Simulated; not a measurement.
# What other settings do to the phonons of BaPbS3 (model cell, started as cubic perovskite with Pb in the octahedra), part 2 of 2

Wanted: the effect of changed and faulty phonon settings on BaPbS3 (model cell, started as cubic perovskite with Pb in the octahedra).

DFT PBEsol, scalar-relativistic, plane waves, PAW; PAW set soft_1.

So far, highest frequency on the path or at a solved wavevector (cm⁻¹): step 3 (phonons on a q mesh) 325.

The structure was built from a prototype and need not be the compound's stable phase.

### Step 4. Test: three SCF iterations

The change under test: three SCF iterations. The ground state may not be reached. Against the base run the input also has no q mesh.

Input file input.yaml:

```yaml
crystal:
  lattice:
    - [5.1559839981, 0.0, 0.0]
    - [0.0, 5.1559839981, 0.0]
    - [0.0, 0.0, 5.1559839981]
  atoms:
    - { symbol: Ba, position: [0.0, 0.0, 0.0] }
    - { symbol: Pb, position: [0.5, 0.5, 0.5] }
    - { symbol: S, position: [0.5, 0.5, 0.0] }
    - { symbol: S, position: [0.5, 0.0, 0.5] }
    - { symbol: S, position: [0.0, 0.5, 0.5] }
kpoints:
  mp_grid: { grid: [8, 8, 8] }
hamiltonian:
  xc: pbesol
  pseudopotentials: { kind: paw, paw: { folder: soft_1 }, xc_functional: pbe }
scf:
  occupations: { method: methfessel_paxton, width: 0.2 }
  max_iter: 3
output:
  eigenvalues: true
phonons:
  method: dfpt
```

The run is started by

```console
> dft run input.yaml --threads 4 --pin off --max-ram 16384MiB --backend cpu --events-out ev --progress --plain --runs-dir out
```

Numbers of over 12 decimals in the logs are rounded to 6 here.

The program printed:

```text
zone centre: on kpoints.mp_grid the ground state, and the responses unless they are solved on pairs of k-points, stand on 125 of the mesh's 512 k-points, reduced under 8 symmetry operations, with k and −k counted as one. Each operation leaves every solved displacement unchanged or reverses it
Engine: dft, aarch64-unknown-linux-gnu
Pseudopotentials: kind: paw
Pseudopotential: Ba, paw, valence charge 10, recommended cutoff 420 eV (normal), soft_1/Ba.paw
Pseudopotential: Pb, paw, valence charge 14, recommended cutoff 420 eV (normal), soft_1/Pb.paw
Pseudopotential: S, paw, valence charge 6, recommended cutoff 420 eV (normal), soft_1/S.paw
Functional definition: PBEsol
  exchange = pbesol_x
  correlation = pbesol_c
Crystal: 5 atoms, lattice volume = 137.068 Å³
Basis set: ecut = 420 eV, 2721 PW (Γ), exchange–correlation on 72×72×72 points (8 copies of the dense FFT grid, shifted against one another)
Bands: 26, of which v1, the nominal top of the filled ones, is band 21 counted from 1 (20 counted from 0)
Symmetry: 48 space group operations
k-points: 125 of 512 (irreducible under 8 space group operations)
Non-local potential: Ba, projectors of the file, l = 0: 3, l = 1: 2, l = 2: 2, l = 3: 2
Non-local potential: Pb, projectors of the file, l = 0: 2, l = 1: 2, l = 2: 2, l = 3: 1
Non-local potential: S, projectors of the file, l = 0: 2, l = 1: 2, l = 2: 1
PAW form: soft (Blöchl's): semilocal exchange-correlation on the pseudo side does not see the compensation charge
PAW frozen core: Ba, regenerated for the run's functional, and the local potential with it (the file was generated under x = pbe(κ = 0.804, μ = 0.219515), c = pbe(β = 0.066725))
PAW frozen core: Pb, regenerated for the run's functional, and the local potential with it (the file was generated under x = pbe(κ = 0.804, μ = 0.219515), c = pbe(β = 0.066725))
PAW frozen core: S, regenerated for the run's functional, and the local potential with it (the file was generated under x = pbe(κ = 0.804, μ = 0.219515), c = pbe(β = 0.066725))
PAW one-centre angular grid: Ba, 194 points (default); XC on 64 Gauss nodes
PAW one-centre angular grid: Pb, 590 points (default); XC on 64 Gauss nodes
PAW one-centre angular grid: S, 110 points (default); XC on 64 Gauss nodes
Initial density: superposition of atomic densities (chi_scale 0.1, normalization cell, long waves kept (reshape's long-wave potential 0.00 eV rms))
Initial wavefunctions: pseudopotential atomic-orbital guess
Functional: x = pbesol(κ = 0.804, μ = 0.123457), c = pbesol(β = 0.046)
SCF iter   1: F=—  HF=-20280.338262 eV  |F-HF|=—  |Δ(HF+E_count)|=         —  Δρ=3.34e-2  dr2=5.07e0  ethr=3.10e-3  ⟨swp⟩=9.3  Hψ=48573  notcnv=0
preconditioner: auto → Kerker (q_TF=auto, 2.240 Å⁻¹)  [metal: Δε(μ)=0.065 eV  Ē_g=11.185 eV  σ=0.200 eV  W_gap=0.27  n_scr=26 (ndim 8)  ℏωp=20.1 eV  f_vac=0.000  D(μ)=2.59/eV (n_scr^D=18)]
SCF iter   2: F=—  HF=-20279.250713 eV  |F-HF|=—  |Δ(HF+E_count)|=    1.09e0  S|Δr|=    0.00e0  Δρ=2.07e-2  dr2=2.19e0  ethr=3.10e-3  ⟨swp⟩=10.2  Hψ=29903  notcnv=0
SCF iter   3: F=—  HF=-20278.465789 eV  |F-HF|=—  |Δ(HF+E_count)|=   7.85e-1  S|Δr|=    0.00e0  Δρ=5.51e-3  dr2=1.91e-1  ethr=3.10e-3  ⟨swp⟩=10.5  Hψ=35449  notcnv=0
Error: did not converge after 3 iterations: dr2 = 1.91e-1 (threshold 1.00e-11), under the density mixer `msr1`, which `scf.mixing.algorithm: auto` chose by the deck's other keys (type `scf.mixing.algorithm: msr1` to keep it); raise `scf.max_iter`, which need not help a stalled SCF, or adjust the mixing (`scf.mixing`) or, under a smearing, its width (`scf.occupations.width`, in either direction: another width is another result); this SCF holds its density and magnetisation to the symmetry operations that it keeps, and cannot end on a state that breaks one of them: if the state sought breaks one, re-run with `crystal.symmetry.detect: [rest of the remark cut]
```

Elapsed: 8 s, on 4 threads of Arm Neoverse V2, shared host; peak memory 0.62 GiB.

The run stopped without converging, so none of its numbers is a property of the system.

The fault put into the input: too few SCF iterations.

### Step 5. Test: Gaussian smearing 0.01 eV

The change under test: Gaussian smearing 0.01 eV. Smearing changes how the states near the Fermi level or the gap screen a displacement.

input.yaml, the sections that differ from step 4:

```yaml
scf:
  occupations: { method: gaussian, width: 0.01 }
phonons:
  method: dfpt
  qmesh: [2, 2, 2]
  temperatures: { t_max: 1000, t_step: 50 }
  qpath:
    path:
      - [[0.0, 0.0, 0.0], [0.0, 0.5, 0.0], [0.5, 0.5, 0.0], [0.0, 0.0, 0.0], [0.5, 0.5, 0.5], [0.0, 0.5, 0.0]]
      - [[0.5, 0.5, 0.5], [0.5, 0.5, 0.0]]
    npoints: 10
# crystal, kpoints, hamiltonian, output: as in step 4
```

The program printed:

```text
[...]
Crystal: 5 atoms, lattice volume = 137.068 Å³
Basis set: ecut = 420 eV, 2721 PW (Γ), exchange–correlation on 72×72×72 points (8 copies of the dense FFT grid, shifted against one another)
Bands: 26, of which v1, the nominal top of the filled ones, is band 21 counted from 1 (20 counted from 0)
Symmetry: 48 space group operations
k-points: 35 of 512
[...]
SCF iter   1: F=—  HF=-20280.340510 eV  |F-HF|=—  |Δ(HF+E_count)|=         —  Δρ=3.34e-2  dr2=4.99e0  ethr=3.10e-3  ⟨swp⟩=13.7  Hψ=6612  notcnv=0
[...]
SCF iter  12: F=-20278.381543 eV  HF=-20278.381543 eV  |F-HF|=7.28e-12  |Δ(HF+E_count)|=  5.82e-11  Δρ=4.55e-8  dr2=5.09e-12  ethr=1.00e-12  ⟨swp⟩=16.8  Hψ=6990  notcnv=0
SCF 1 converged in 12 iterations: F = -20278.381543 eV  dr2 = 5.09e-12
[...]
SCF iter  10: F=-20278.381543 eV  HF=-20278.381543 eV  |F-HF|=7.28e-12  |Δ(HF+E_count)|=  3.64e-12  Δρ=8.76e-10  dr2=8.72e-16  ethr=1.00e-12  ⟨swp⟩=1.9  Hψ=2042  notcnv=0
SCF 2 converged in 10 iterations: F = -20278.381543 eV  dr2 = 8.72e-16
[...]
SCF converged after 12 iterations
Free energy (F): -20278.381543 eV
[...]
Internal energy: -20278.381226 eV  (E = F + TS)
E sigma→0 (E₀):  -20278.381384 eV
Entropy (-TS):   -0.000316 eV (-0.063 meV/atom)
Fermi energy:    6.562827 eV
[...]
--- Band table (eV; the first three rows and the last of 35) ---
  k-point 0: bands = [... 17 lower, 5.7311, 5.7311, 6.0488, 6.0488, 6.0488, 9.6731, 9.6731, 10.0626, ... 1 higher]
  k-point 1: bands = [... 17 lower, 5.6740, 5.6740, 5.9932, 5.9989, 5.9989, 9.8170, 9.9075, 10.3480, ... 1 higher]
  k-point 2: bands = [... 17 lower, 5.5497, 5.5497, 5.8774, 5.8774, 6.1683, 10.2168, 10.4836, 10.6308, ... 1 higher]
  k-point 34: bands = [... 17 lower, 6.3033, 6.8037, 6.8037, 6.8037, 9.5750, 9.5750, 9.5750, 10.7359, ... 1 higher]
[...]
ASR residual: 2.763e-5 → 0.000e0 eV/Å²; symmetrization residual: 1.075e-5 eV/Å²
  ASR residual per site (eV/Å²): 2.35e-5 2.76e-5 8.16e-6 8.16e-6 8.16e-6
[...]
--- Phonons (arbitrary-q DFPT): 4 irreducible q on the 2×2×2 mesh ---
[...]
interpolated dispersion: 62 rows × 15 modes
[...]
```

Run time: 3.5 min. Hardware: 4 threads; peak memory 1.4 GiB.

This step gave:

```
sum-rule residual before enforcement                    : 2.76e-5 eV/Å²
lowest frequency on the path                            : -98.25 cm⁻¹
highest frequency on the path or at a solved wavevector : 325 cm⁻¹
highest optical mode at the zone centre (no LO-TO term) : 320.5 cm⁻¹
lowest optical zone-centre mode                         : -65.89 cm⁻¹
lowest mode on the q mesh (acoustic modes at Γ apart)   : -98.25 cm⁻¹
```

Frequencies (cm⁻¹) solved at each irreducible wavevector; negative means imaginary. Frequencies by wavevector, by row:

```
q in reciprocal lattice units  star  mode 1  mode 2  mode 3  mode 4  mode 13  mode 14  mode 15
                        0 0 0     1   -65.9   -65.9   -65.9   -43.5    320.5    320.5    320.5
                     0 0 -0.5     3   -43.9   -43.9   -37.3   -37.3    272.5    322.6    322.6
                  0 -0.5 -0.5     3   -91.4   -61.8   -61.8    -6.1    280.6    282.4    324.9
               -0.5 -0.5 -0.5     1   -98.2   -98.2   -98.2   -63.9    281.9    281.9    300.2
```

Patterns of degenerate modes are one choice out of their space. Modes at Γ, with each element's share of the kinetic energy (negative means imaginary):

| mode | frequency (cm⁻¹) | symmetry | Ba % | Pb % | S % |
| --- | --- | --- | --- | --- | --- |
| 1 | -65.9 | T1u | 18 | 3 | 79 |
| 2 | -65.9 | T1u | 18 | 3 | 79 |
| 3 | -65.9 | T1u | 18 | 3 | 79 |
| 4 | -43.5 | T2u | 0 | 0 | 100 |
| 5 | -43.5 | T2u | 0 | 0 | 100 |
| 6 | -43.5 | T2u | 0 | 0 | 100 |
| 7 | 0.0 | acoustic | 31 | 47 | 22 |
| 8 | 0.0 | acoustic | 31 | 47 | 22 |
| 9 | 0.0 | acoustic | 31 | 47 | 22 |
| 10 | 36.4 | T1u | 51 | 42 | 7 |
| 11 | 36.4 | T1u | 51 | 42 | 7 |
| 12 | 36.4 | T1u | 51 | 42 | 7 |
| 13 | 320.5 | T1u | 0 | 8 | 92 |
| 14 | 320.5 | T1u | 0 | 8 | 92 |
| 15 | 320.5 | T1u | 0 | 8 | 92 |

With Gaussian smearing 0.01 eV the modes on the same q mesh, paired by rank, move by up to 51.4 cm⁻¹.

### Step 6. What came out

| Quantity | Value |
| --- | --- |
| highest optical mode at the zone centre (no LO-TO term), base | 317 cm⁻¹ |
| lowest optical zone-centre mode, base | -69.3 cm⁻¹ |
| highest optical mode at the zone centre (no LO-TO term), Gaussian smearing 0.01 eV | 320 cm⁻¹ |
| lowest optical zone-centre mode, Gaussian smearing 0.01 eV | -65.9 cm⁻¹ |

With three SCF iterations the run did not converge: too few SCF iterations. With Gaussian smearing 0.01 eV the modes on the same q mesh, paired by rank, move by up to 51.4 cm⁻¹. The base run itself has imaginary modes: it ran to its end, but the structure is not a minimum. With no gap, or one that is small against the smearing, the frequencies hang on the k mesh and the smearing, most of all near Kohn anomalies. Spin-orbit coupling is left out, which can matter for the heavy elements here. The PAW files were made for PBE and serve the other functionals too. A phonon run warned that its eigensolver left some bands unconverged in a pass. The starting cell was built on a prototype and not taken from a measurement, so the phase need not exist. These are harmonic frequencies at zero temperature: anharmonic shifts, linewidths and thermal expansion are left out.

[Logs are printed without paths, hosts, clocks, repeated set-up lines and the standing remarks that a program may print on its own settings, such as how far it seeks lower states.]

[Hosts, paths, dates, database ids (printed as entryN), source tags and the programs' standing remarks are cut or masked in the printed files.]
